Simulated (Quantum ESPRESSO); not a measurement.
# Pt (Fm-3m): phonons and their coupling to the electrons, part 2 of 3

How strong is the electron-phonon coupling in Pt (Fm-3m)?

Quantum ESPRESSO 7.5; DFT PBE, scalar-relativistic, plane waves, PseudoDojo norm-conserving pseudopotentials.

So far. Step 2 (A probe with smearing): No gap opens on this mesh, so smearing is kept; the start stands at 9.0 GPa. Step 4 (Ground state): The cell stands at -0.005 GPa, close enough for phonons. The relaxed cell has a = 3.967 Å (conventional setting).

### 7. Linear response on the mesh

Linear response treats each wavevector in the unit cell, with no supercell; the 4×4×4 mesh fixes the range of the force constants to be had. The change of the potential is kept for the electron-phonon matrix elements.

ph.in

```
phonons
&INPUTPH
  prefix          = 'x'
  outdir          = './tmp'
  fildyn          = 'x.dyn'
  tr2_ph          = 1.0d-18
  alpha_mix(1)    = 0.4
  nmix_ph         = 8
  ldisp           = .true.
  nq1             = 4
  nq2             = 4
  nq3             = 4
  electron_phonon = 'interpolated'
  fildvscf        = 'dvscf'
  el_ph_sigma     = 0.005
  el_ph_nsigma    = 10
/
```

Started as:

```
> OMP_NUM_THREADS=1 mpirun -n 8 ph.x -nk 8 -in ph.in > ph.out
```

Numbers of over 12 decimals in the logs are rounded to 6 here.

What it wrote:

```text
[banners, grids, parts of the stress and lines that vanish by symmetry left out]
[banner, memory and clock lines left out]
Program PHONON v.7.5

     ./tmp/x.save/

     IMPORTANT: XC functional enforced from input :
     Exchange-correlation= PBE
                           (   1   4   3   4   0   0   0)
     Any further DFT definition will be discarded
     Please, verify this is what you really want

     G-vector sticks info

     Reading collected, re-writing distributed wavefunctions in ./tmp/

     Dynamical matrices for ( 4, 4, 4)  uniform grid of q-points
     (   8 q-points):
       N         xq(1)         xq(2)         xq(3)
       1   0.000000000   0.000000000   0.000000000
       2   0.176776695   0.176776695  -0.176776695
[...]
Number and degeneracy of irreps per q-point
       N         xq(1)         xq(2)         xq(3)   N irreps
       1   0.000000000   0.000000000   0.000000000       1
        3
       2   0.176776695   0.176776695  -0.176776695       2
        1   2
[...]
1   2
[...]
1   2
[...]
No degeneracy
[...]
No degeneracy
       7  -0.707106781   0.000000000   0.000000000       2
        1   2
       8  -0.707106781   0.353553391   0.000000000       2
        1   2

     Saving dvscf to file. Distribute only q points, not irreducible representations.

     Calculation of q =    0.0000000   0.0000000   0.0000000

     phonons

     bravais-lattice index     =            0
     lattice parameter (alat)  =       5.3004  a.u.
     unit-cell volume          =     105.2960 (a.u.)^3
     number of atoms/cell      =            1
     number of atomic types    =            1
     kinetic-energy cut-off    =      84.0000  Ry
     charge density cut-off    =     336.0000  Ry
     convergence threshold     =      1.0E-18
     beta                      =       0.4000
     number of iterations used =            8
     Exchange-correlation= PBE
                           (   1   4   3   4   0   0   0)

     celldm(1)=    5.30040  celldm(2)=    0.00000  celldm(3)=    0.00000
     celldm(4)=    0.00000  celldm(5)=    0.00000  celldm(6)=    0.00000

     crystal axes: (cart. coord. in units of alat)
               a(1) = (  0.0000  0.7071  0.7071 )
               a(2) = (  0.7071  0.0000  0.7071 )
               a(3) = (  0.7071  0.7071  0.0000 )

     reciprocal axes: (cart. coord. in units 2 pi/alat)
               b(1) = ( -0.7071  0.7071  0.7071 )
               b(2) = (  0.7071 -0.7071  0.7071 )
               b(3) = (  0.7071  0.7071 -0.7071 )

     Atoms inside the unit cell:

     Cartesian axes

     site n.  atom      mass           positions (alat units)
        1  Pt    195.0840   tau(    1) = (    0.00000    0.00000    0.00000  )

     Computing dynamical matrix for
                    q = (   0.0000000   0.0000000   0.0000000 )

     49 Sym.Ops. (with q -> -q+G )

     G cutoff =  239.1099  (  10969 G-vectors)     FFT grid: ( 32, 32, 32)

     number of k points=   145  Marzari-Vanderbilt smearing, width (Ry)=  0.0200

     PseudoPot. # 1 for Pt read from file:
     ./pseudo/Pt.upf
     Pseudo is Norm-conserving + core correction, Zval = 18.0

     Mode symmetry, O_h (m-3m)  point group:

     Atomic displacements:
     There are    1 irreducible representations

     Representation     1      3 modes -  To be done

     Alpha used in Ewald sum =   2.8000

     Representation #   1 modes #   1   2   3

     Self-consistent Calculation
      iter #   1   av.it.:   8.4
      thresh= 1.000E-02 alpha_mix =  0.400 |ddv_scf|^2 =  1.016E-05
      iter #   2   av.it.:  11.4
      thresh= 3.187E-04 alpha_mix =  0.400 |ddv_scf|^2 =  9.747E-07
[...]
End of self-consistent calculation

     Convergence has been achieved

     Number of q in the star =    1
     List of q in the star:
[...]
Diagonalizing the dynamical matrix

     q = (    0.000000000   0.000000000   0.000000000 )

 **************************************************************************
     freq (    1) =      -0.015196 [THz] =      -0.506888 [cm-1]
     freq (    2) =      -0.015196 [THz] =      -0.506888 [cm-1]
     freq (    3) =      -0.015196 [THz] =      -0.506888 [cm-1]
 **************************************************************************

     Mode symmetry, O_h (m-3m)  point group:

     freq (   1-   3) =         -0.5  [cm-1]   --> T_1u G_15  G_4- I
     Electron-phonon interaction  ...

     [... narrower broadenings left out ...]
     Gaussian Broadening:   0.020 Ry, ngauss=   0
     DOS = 11.927851 states/spin/Ry/Unit Cell at Ef= 22.540278 eV
     lambda(    1)=  0.0000   gamma=    0.06 GHz
     lambda(    2)=  0.0000   gamma=    0.05 GHz
     lambda(    3)=  0.0000   gamma=    0.05 GHz
     [... wider broadenings left out ...]

     Number of q in the star =    1
     List of q in the star:
[...]
Calculation of q =    0.1767767   0.1767767  -0.1767767
     [... set-up and bands at k+q left out ...]

     Mode symmetry, C_3v (3m)   point group:

     Atomic displacements:
     There are    2 irreducible representations

     Representation     1      1 modes -  To be done

[...]
Message from routine init_vloc:
     Interpolation table for Vloc re-allocated

     Alpha used in Ewald sum =   2.8000

     Representation #   1 mode #   1

     Self-consistent Calculation

[...]
[... iterations left out ...]
[...]
End of self-consistent calculation

     Convergence has been achieved

     Representation #   2 modes #   2   3

[...]
[... iterations left out ...]
[...]
Convergence has been achieved

[...]
Diagonalizing the dynamical matrix

     q = (    0.176776695   0.176776695  -0.176776695 )

[...]
freq (    1) =       1.525444 [THz] =      50.883348 [cm-1]
     freq (    2) =       1.525444 [THz] =      50.883348 [cm-1]
     freq (    3) =       3.762269 [THz] =     125.495788 [cm-1]
[...]
Mode symmetry, C_3v (3m)   point group:

     freq (   1-   2) =         50.9  [cm-1]   --> E    L_3
     freq (   3-   3) =        125.5  [cm-1]   --> A_1  L_1
     Electron-phonon interaction  ...

     [... narrower broadenings left out ...]
     Gaussian Broadening:   0.020 Ry, ngauss=   0
     DOS = 11.927851 states/spin/Ry/Unit Cell at Ef= 22.540278 eV
     lambda(    1)=  0.2616   gamma=    6.93 GHz
     lambda(    2)=  0.2642   gamma=    7.00 GHz
     lambda(    3)=  0.0830   gamma=   13.38 GHz
     [... wider broadenings left out ...]

[...]
[... set-up and bands at k+q left out ...]

     Mode symmetry, D_3d (-3m)  point group:

[...]
Representation #   1 mode #   1

[...]
Convergence has been achieved

     Representation #   2 modes #   2   3

[...]
Convergence has been achieved

[...]
q = (   -0.353553391  -0.353553391   0.353553391 )

[...]
freq (    1) =       2.720312 [THz] =      90.739849 [cm-1]
     freq (    2) =       2.720312 [THz] =      90.739849 [cm-1]
     freq (    3) =       5.580294 [THz] =     186.138569 [cm-1]
[...]
Mode symmetry, D_3d (-3m)  point group:

     freq (   1-   2) =         90.7  [cm-1]   --> E_u  L_3'
     freq (   3-   3) =        186.1  [cm-1]   --> A_2u L_2'
[...]
lambda(    1)=  0.1049   gamma=    8.84 GHz
     lambda(    2)=  0.1043   gamma=    8.79 GHz
     lambda(    3)=  0.0296   gamma=   10.50 GHz
[...]
Mode symmetry, C_4v (4mm)  point group:

[...]
Convergence has been achieved

     Representation #   2 modes #   2   3

[...]
Convergence has been achieved

[...]
q = (    0.353553391   0.000000000   0.000000000 )

[...]
freq (    1) =       2.202108 [THz] =      73.454411 [cm-1]
     freq (    2) =       2.202108 [THz] =      73.454411 [cm-1]
     freq (    3) =       3.869845 [THz] =     129.084145 [cm-1]
[...]
Mode symmetry, C_4v (4mm)  point group:

     freq (   1-   2) =         73.5  [cm-1]   --> E    G_5 D_5
     freq (   3-   3) =        129.1  [cm-1]   --> A_1  G_1 D_1
[...]
lambda(    1)=  0.1545   gamma=    8.53 GHz
     lambda(    2)=  0.1535   gamma=    8.48 GHz
     lambda(    3)=  0.1157   gamma=   19.73 GHz
[...]
Mode symmetry, C_s (m)     point group:

[...]
Convergence has been achieved

[...]
Convergence has been achieved

[...]
Convergence has been achieved

[...]
q = (   -0.176776695  -0.530330086   0.530330086 )

[...]
freq (    1) =       3.049983 [THz] =     101.736475 [cm-1]
     freq (    2) =       3.170452 [THz] =     105.754896 [cm-1]
     freq (    3) =       5.062157 [THz] =     168.855366 [cm-1]
[...]
Mode symmetry, C_s (m)     point group:

     freq (   1-   1) =        101.7  [cm-1]   --> A''
     freq (   2-   2) =        105.8  [cm-1]   --> A'
     freq (   3-   3) =        168.9  [cm-1]   --> A'
[...]
lambda(    1)=  0.1148   gamma=   12.16 GHz
     lambda(    2)=  0.2207   gamma=   25.27 GHz
     lambda(    3)=  0.0441   gamma=   12.88 GHz
[...]
Mode symmetry, C_2v (mm2)  point group:

[...]
Convergence has been achieved

[...]
Convergence has been achieved

[...]
Convergence has been achieved

[...]
q = (    0.000000000  -0.353553391   0.353553391 )

[...]
freq (    1) =       2.119145 [THz] =      70.687076 [cm-1]
     freq (    2) =       3.159350 [THz] =     105.384582 [cm-1]
     freq (    3) =       4.705273 [THz] =     156.951028 [cm-1]
[...]
Mode symmetry, C_2v (mm2)  point group:

     freq (   1-   1) =         70.7  [cm-1]   --> B_1  D_3  S_3
     freq (   2-   2) =        105.4  [cm-1]   --> B_2  D_4  S_4
     freq (   3-   3) =        157.0  [cm-1]   --> A_1  D_1  S_1
[...]
lambda(    1)=  0.3582   gamma=   18.32 GHz
     lambda(    2)=  0.1609   gamma=   18.29 GHz
     lambda(    3)=  0.0638   gamma=   16.10 GHz
[...]
Calculation of q =   -0.7071068   0.0000000   0.0000000
     [... set-up and bands at k+q left out ...]

     Mode symmetry, D_4h(4/mmm) point group:

     Atomic displacements:
     There are    2 irreducible representations

[...]
Alpha used in Ewald sum =   2.8000

     Representation #   1 mode #   1

[...]
Convergence has been achieved

     Representation #   2 modes #   2   3

[...]
Convergence has been achieved

[...]
Diagonalizing the dynamical matrix

     q = (   -0.707106781   0.000000000   0.000000000 )

[...]
freq (    1) =       3.626555 [THz] =     120.968846 [cm-1]
     freq (    2) =       3.626555 [THz] =     120.968846 [cm-1]
     freq (    3) =       5.458877 [THz] =     182.088552 [cm-1]
[...]
Mode symmetry, D_4h(4/mmm) point group:

     freq (   1-   2) =        121.0  [cm-1]   --> E_u  X_5' M_5'
     freq (   3-   3) =        182.1  [cm-1]   --> A_2u X_4' M_4'
     Electron-phonon interaction  ...

     [... narrower broadenings left out ...]
     Gaussian Broadening:   0.020 Ry, ngauss=   0
     DOS = 11.927851 states/spin/Ry/Unit Cell at Ef= 22.540278 eV
     lambda(    1)=  0.1405   gamma=   21.05 GHz
     lambda(    2)=  0.1425   gamma=   21.35 GHz
     lambda(    3)=  0.0637   gamma=   21.62 GHz
     [... wider broadenings left out ...]

[...]
Calculation of q =   -0.7071068   0.3535534   0.0000000
     [... set-up and bands at k+q left out ...]

     Mode symmetry, D_2d (-42m) point group:

     Atomic displacements:
     There are    2 irreducible representations

     Representation     1      1 modes -  To be done

     Representation     2      2 modes -  To be done

     Alpha used in Ewald sum =   2.8000

     Representation #   1 mode #   1

     Self-consistent Calculation

[...]
[... iterations left out ...]
[...]
End of self-consistent calculation

     Convergence has been achieved

     Representation #   2 modes #   2   3

     Self-consistent Calculation

      iter #   1   av.it.:   9.4
      thresh= 1.000E-02 alpha_mix =  0.400 |ddv_scf|^2 =  1.834E-04

      [... iterations left out ...]
      iter #  11   av.it.:  13.0
      thresh= 1.686E-10 alpha_mix =  0.400 |ddv_scf|^2 =  2.404E-20

     End of self-consistent calculation

     Convergence has been achieved

     Number of q in the star =    6
     List of q in the star:
[...]
Diagonalizing the dynamical matrix

     q = (   -0.707106781   0.353553391   0.000000000 )

 **************************************************************************
     freq (    1) =       2.965968 [THz] =      98.934056 [cm-1]
     freq (    2) =       4.386387 [THz] =     146.314122 [cm-1]
     freq (    3) =       4.386387 [THz] =     146.314122 [cm-1]
 **************************************************************************

     Mode symmetry, D_2d (-42m) point group:

     freq (   1-   1) =         98.9  [cm-1]   --> B_2  X_3  W_2
     freq (   2-   3) =        146.3  [cm-1]   --> E    X_5  W_3
     Electron-phonon interaction  ...

     [... narrower broadenings left out ...]
     Gaussian Broadening:   0.020 Ry, ngauss=   0
     DOS = 11.927851 states/spin/Ry/Unit Cell at Ef= 22.540278 eV
     lambda(    1)=  0.2929   gamma=   29.34 GHz
     lambda(    2)=  0.0817   gamma=   17.90 GHz
     lambda(    3)=  0.0813   gamma=   17.81 GHz
     [... wider broadenings left out ...]

     Number of q in the star =    6
     List of q in the star:
[...]
5   0.353553391   0.000000000  -0.707106781
          6  -0.353553391   0.000000000   0.707106781


[key lines of the parts left out:]
the Fermi energy is    22.5289 ev
```

It took 33 min on 8 MPI ranks of Arm Neoverse V2, shared host.

Read from the output:

- largest acoustic frequency at the zone centre before the sum rule: -0.51 cm⁻¹
- lowest mode on the q mesh (acoustic ones at the zone centre apart): 50.88 cm⁻¹

Frequencies (cm⁻¹) at each irreducible wavevector; negative means imaginary. Frequencies by wavevector:

| q (fractions) | star | mode 1 | mode 2 | mode 3 |
| --- | --- | --- | --- | --- |
| 0 0 0 | 1 | -0.51 | -0.51 | -0.51 |
| 0 0 0.25 | 8 | 50.88 | 50.88 | 125.5 |
| 0 0 -0.5 | 4 | 90.74 | 90.74 | 186.1 |
| 0 0.25 0.25 | 6 | 73.45 | 73.45 | 129.1 |
| 0 0.25 -0.5 | 24 | 101.7 | 105.8 | 168.9 |
| 0 0.25 -0.25 | 12 | 70.69 | 105.4 | 156.9 |
| 0 -0.5 -0.5 | 3 | 121 | 121 | 182.1 |
| 0.25 -0.5 -0.25 | 6 | 98.93 | 146.3 | 146.3 |

Couplings of single modes at a Gaussian broadening of 0.02 Ry, as ph.x prints them; it sets λ to zero for modes under 20 cm⁻¹. Mode couplings:

| q (fractions) | mode | frequency (cm⁻¹) | λ | linewidth γ (GHz) |
| --- | --- | --- | --- | --- |
| 0 0 0.25 | 1 | 50.88 | 0.2616 | 6.93 |
| 0 0 0.25 | 2 | 50.88 | 0.2642 | 7 |
| 0 0 0.25 | 3 | 125.5 | 0.083 | 13.38 |
| 0 0 -0.5 | 1 | 90.74 | 0.1049 | 8.84 |
| 0 0 -0.5 | 2 | 90.74 | 0.1043 | 8.79 |
| 0 0 -0.5 | 3 | 186.1 | 0.0296 | 10.5 |
| 0 0.25 0.25 | 1 | 73.45 | 0.1545 | 8.53 |
| 0 0.25 0.25 | 2 | 73.45 | 0.1535 | 8.48 |
| 0 0.25 0.25 | 3 | 129.1 | 0.1157 | 19.73 |
| 0 0.25 -0.5 | 1 | 101.7 | 0.1148 | 12.16 |
| 0 0.25 -0.5 | 2 | 105.8 | 0.2207 | 25.27 |
| 0 0.25 -0.5 | 3 | 168.9 | 0.0441 | 12.88 |
| 0 0.25 -0.25 | 1 | 70.69 | 0.3582 | 18.32 |
| 0 0.25 -0.25 | 2 | 105.4 | 0.1609 | 18.29 |
| 0 0.25 -0.25 | 3 | 156.9 | 0.0638 | 16.1 |
| 0 -0.5 -0.5 | 1 | 121 | 0.1405 | 21.05 |
| 0 -0.5 -0.5 | 2 | 121 | 0.1425 | 21.35 |
| 0 -0.5 -0.5 | 3 | 182.1 | 0.0637 | 21.62 |
| 0.25 -0.5 -0.25 | 1 | 98.93 | 0.2929 | 29.34 |
| 0.25 -0.5 -0.25 | 2 | 146.3 | 0.0817 | 17.9 |
| 0.25 -0.5 -0.25 | 3 | 146.3 | 0.0813 | 17.81 |

The acoustic modes at Γ come out as far as 0.5 cm⁻¹ from zero, where they should vanish, a small numerical error.

### 8. Force constants in real space

The dynamical matrices of the mesh are Fourier-transformed to force constants in real space.

q2r.in

```
&INPUT
  fildyn = 'x.dyn'
  zasr   = 'crystal'
  flfrc  = 'x.fc'
  la2F   = .true.
/
```

Started as:

```
> q2r.x < q2r.in > q2r.out
```

What it wrote:

```text
[banners, grids, parts of the stress and lines that vanish by symmetry left out]
[banner, memory and clock lines left out]
Program Q2R v.7.5

  reading grid info from file x.dyn0

  reading force constants from file x.dyn1
  Dielectric Tensor not found
  nqs=            1
 q=   0.00000000  0.00000000  0.00000000
  reading force constants from file x.dyn2
  nqs=            8
 q=   0.17677670  0.17677670 -0.17677670
[...]
reading force constants from file x.dyn7
  nqs=            3
[...]
reading force constants from file x.dyn8
  nqs=            6
[...]
q=   0.35355339 -0.00000000 -0.70710678
 q=  -0.35355339 -0.00000000  0.70710678

      q-space grid ok, #points =   64

      fft-check success (sum of imaginary terms < 10^-12)

   Preparing gamma for a2F

 Broadening =      0.005
      q-space grid ok, #points =   64

      fft-check success (sum of imaginary terms < 10^-12)

 Broadening =      0.010
[...]
Broadening =      0.045
      q-space grid ok, #points =   64

      fft-check success (sum of imaginary terms < 10^-12)

 Broadening =      0.050
      q-space grid ok, #points =   64

      fft-check success (sum of imaginary terms < 10^-12)
```

Run time: 0.48 s. Hardware: 1 thread.

### 9. Interpolated phonon bands

From the force constants any wavevector is cheap; points of the mesh come back as solved, but for the sum rule and, in polar crystals, the LO-TO term at Γ; the rest is interpolation.

matdyn.in

```
&INPUT
  asr              = 'crystal'
  flfrc            = 'x.fc'
  flfrq            = 'x.freq'
  flvec            = 'x.modes'
  q_in_band_form   = .true.
  q_in_cryst_coord = .true.
/
8
  0.0000000   0.0000000   0.0000000  12  ! GAMMA
  0.5000000   0.0000000   0.5000000  12  ! X
  0.6250000   0.2500000   0.6250000   1  ! U
  0.3750000   0.3750000   0.7500000  12  ! K
  0.0000000   0.0000000   0.0000000  12  ! GAMMA
  0.5000000   0.5000000   0.5000000  12  ! L
  0.5000000   0.2500000   0.7500000  12  ! W
  0.5000000   0.0000000   0.5000000   1  ! X
```

Started as:

```
> matdyn.x -in matdyn.in > matdyn.out
```

What it wrote:

```text
[banner, memory and clock lines left out]
Program MATDYN v.7.5

 mass for atomic type   1 not given; uses mass from file x.fc
 Norm of the difference between old and new effective charges:    0.000000

 Norm of the difference between old and new force-constants:   8.20559e-07

     Message from routine matdyn:
     Z* not found in file x.fc, TO-LO splitting at q=0 will be absent!
     Message from routine matdyn:
     Z* not found in file x.fc, TO-LO splitting at q=0 will be absent!

Note: The following floating-point exceptions are signalling: IEEE_UNDERFLOW_FLAG
```

Wall time 0.47 s (1 thread).

This step gave:

| Item | Value |
| --- | --- |
| lowest frequency on the path | 0 cm⁻¹ |
| mean frequency | 112.6 cm⁻¹ |
| Debye temperature (second moment) | 221 K |
| logarithmic mean frequency | 104.5 cm⁻¹ |

Matdyn.x, sum rule crystal. Phonon branches along the path, in cm⁻¹:

| point | branch 1 | branch 2 | branch 3 |
| --- | --- | --- | --- |
| Γ | 0 | 0 | 0 |
| halfway | 74 | 74 | 129 |
| X | 121 | 121 | 182 |
| halfway | 118 | 122 | 176 |
| U | 108 | 132 | 159 |
| jump to K | 108 | 132 | 159 |
| halfway | 49 | 75 | 142 |
| Γ | 0 | 0 | 0 |
| halfway | 51 | 51 | 126 |
| L | 91 | 91 | 186 |
| halfway | 92 | 114 | 168 |
| W | 99 | 146 | 146 |
| halfway | 111 | 127 | 171 |
| X | 121 | 121 | 182 |

The phonon branches as a text plot (rows in cm⁻¹):

```
    182 |           ***                         *****          **
    174 |          *   **                            *        *
    167 |         *                            *      *      *
    159 |        *       *   **               *        *    *
    151 |                 ***  *                        ** *
    143 |       *         **    *            *           ***
    136 |                   *                           *   *
    128 |      *         *       *          *          *     **
    120 |           *****    *                                 **
    112 |     *    *    **                            *       *
    105 |         *           *   *        *         *      **
     97 |        *        **                        *  *****
     89 |    *  *           *  *          *      ******
     81 |                    *     *           **
     74 |      *              * *             *
     66 |   *                            *
     58 |     *                * *           *
     50 |  *                    * * *       *
     43 |    *                          *  *
     35 |   *                    * *
     27 | *                       *  **   *
     19 |  *                       **    *
     12 | *                         *** *
      4 |*                           ***
         Γ           X  U|K            Γ         L        W     X
```

Lowest modes at the softest wavevector of the mesh; phase exp(i q.(R + tau)). Modes at q = (0.000, 0.250, 0.000):

| mode | frequency (cm⁻¹) |
| --- | --- |
| 1 | 50.9 |
| 2 | 50.9 |
| 3 | 125.5 |

Displacements in mode 2 (50.9 cm⁻¹), the largest set to 1, in the home cell:
```
Pt1 -0.50  0.50  1.00
```

Displacements in mode 3 (125.5 cm⁻¹), the largest set to 1, in the home cell:
```
Pt1  1.00 -1.00  1.00
```

Force constants by pair (phonopy on the run's constants); pairs near half the supercell's span include their periodic images. Pair force constants, by row:

| atom | neighbour | distance (Å) | third of the trace (eV/Å²) | along the pair's line (eV/Å²) |
| --- | --- | --- | --- | --- |
| Pt1 | itself | 0 | 10.2 | – |
| Pt1 | Pt | 2.805 | -0.8564 | -3.133 |
| Pt1 | Pt | 3.967 | -0.0748 | -0.286 |
| Pt1 | Pt | 4.858 | -0.0453 | -0.1799 |
| Pt1 | Pt | 5.61 | 0.2566 | 0.714 |
| Pt1 | Pt | 6.272 | 0.014 | 0.0139 |
| Pt1 | Pt | 6.87 | -0.0325 | -0.0325 |

Harmonic mean-square displacement, third of the trace. Mean-square displacements:

| T (K) | Pt1 U_eq (Å²) |
| --- | --- |
| 0 | 9.20e-4 |
| 100 | 0.00218 |
| 300 | 0.00602 |
| 600 | 0.01193 |

Mode patterns, pair constants, displacements and means over the zone were worked out by phonopy from the force constants of q2r.x.

All branches are real along the path.

(Part 2 of 3 ends here.)

[Host names and launcher messages were left out of these logs when they were recorded.]

[Logs are printed without paths, hosts, clocks, repeated set-up lines and the standing remarks that a program may print on its own settings, such as how far it seeks lower states.]

[Hosts, paths, dates, database ids (printed as entryN), source tags and the programs' standing remarks are cut or masked in the printed files.]
